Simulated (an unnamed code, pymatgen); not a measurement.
# Indexing a powder pattern

A single-phase powder gives the lines below with neutrons of λ = 1.594 Å. Its formula is RuS3. Its calculated density is 3.28 g/cm³.

Calculated pattern (pymatgen): kinematic powder neutron diffraction, constant wavelength, bound coherent scattering lengths of natural elements, Lorentz factor 1/(sin² θ cos θ), nuclear scattering alone, no thermal factor. Listed are lines of intensity 0.5 or more between 0° and 90°.

| 2θ (°) | d (Å) | I |
| --- | --- | --- |
| 19.775 | 4.6415 | 100.0 |
| 28.108 | 3.2821 | 18.2 |
| 34.604 | 2.6798 | 1.1 |
| 40.171 | 2.3208 | 65.2 |
| 45.158 | 2.0758 | 85.3 |
| 49.745 | 1.8949 | 13.0 |
| 58.113 | 1.6410 | 70.0 |
| 62.012 | 1.5472 | 63.9 |
| 65.776 | 1.4678 | 8.4 |
| 69.431 | 1.3995 | 1.0 |
| 73.000 | 1.3399 | 33.8 |
| 76.502 | 1.2873 | 38.6 |
| 79.954 | 1.2405 | 13.2 |
| 86.761 | 1.1604 | 21.1 |

Q: What are the crystal system, the lattice parameters and the possible space groups?

Take 1/d² = (2 sin θ/λ)² for each line. The values are whole multiples N of one number, 0.046417 Å⁻², so the metric is cubic with N = h² + k² + l².

```
2θ (°)  1/d² (Å⁻²)   N       hkl  a = d√N (Å)
19.775     0.04642   1       100       4.6414
28.108     0.09283   2       110       4.6415
34.604     0.13925   3       111       4.6416
40.171     0.18567   4       200       4.6415
45.158     0.23209   5       210       4.6415
49.745     0.27850   6       211       4.6416
58.113     0.37134   8       220       4.6415
62.012     0.41775   9  221, 300       4.6416
65.776     0.46417  10       310       4.6415
69.431     0.51059  11       311       4.6415
73.000     0.55700  12       222       4.6415
76.502     0.60341  13       320       4.6416
79.954     0.64983  14       321       4.6415
86.761     0.74267  16       400       4.6415
```

Cell: a = 4.6415 Å; volume 100.0 Å³.

In the true structure no condition holds for general hkl: the lattice is primitive. The space group sets no further condition on zones or rows. Absences alone leave P23, Pm-3, P432, P-43m and Pm-3m; intensities must choose among them.

Z = ρV/(1.6605 M) = 3.28 × 100.0/(1.6605 × 197.26) = 1.00, so Z = 1.

The structure behind the pattern is RuS₃ in Pm-3m (no. 221):

| site | atom | x | y | z |
| --- | --- | --- | --- | --- |
| 1a | Ru | 0 | 0 | 0 |
| 3d | S | 1/2 | 0 | 0 |

The structure is made up (other elements in a known structure type) and was relaxed with DFT (PBE) in that symmetry; it need not be stable.

Wall times of the underlying runs (RuS3), all on 4 threads of Arm Neoverse V2, shared host:

| program | run | level | atoms | k-mesh | cutoff | wall time |
| --- | --- | --- | --- | --- | --- | --- |
| pymatgen | neutron powder pattern | – | – | – | – | 1.1 s |
| unnamed code | cell relaxation | PBE | 4 | 6×6×6 | 420 eV | 2.7 s |

[Logs are printed without paths, hosts, clocks, repeated set-up lines and the standing remarks that a program may print on its own settings, such as how far it seeks lower states.]

[A formula made up here can match a known compound.]
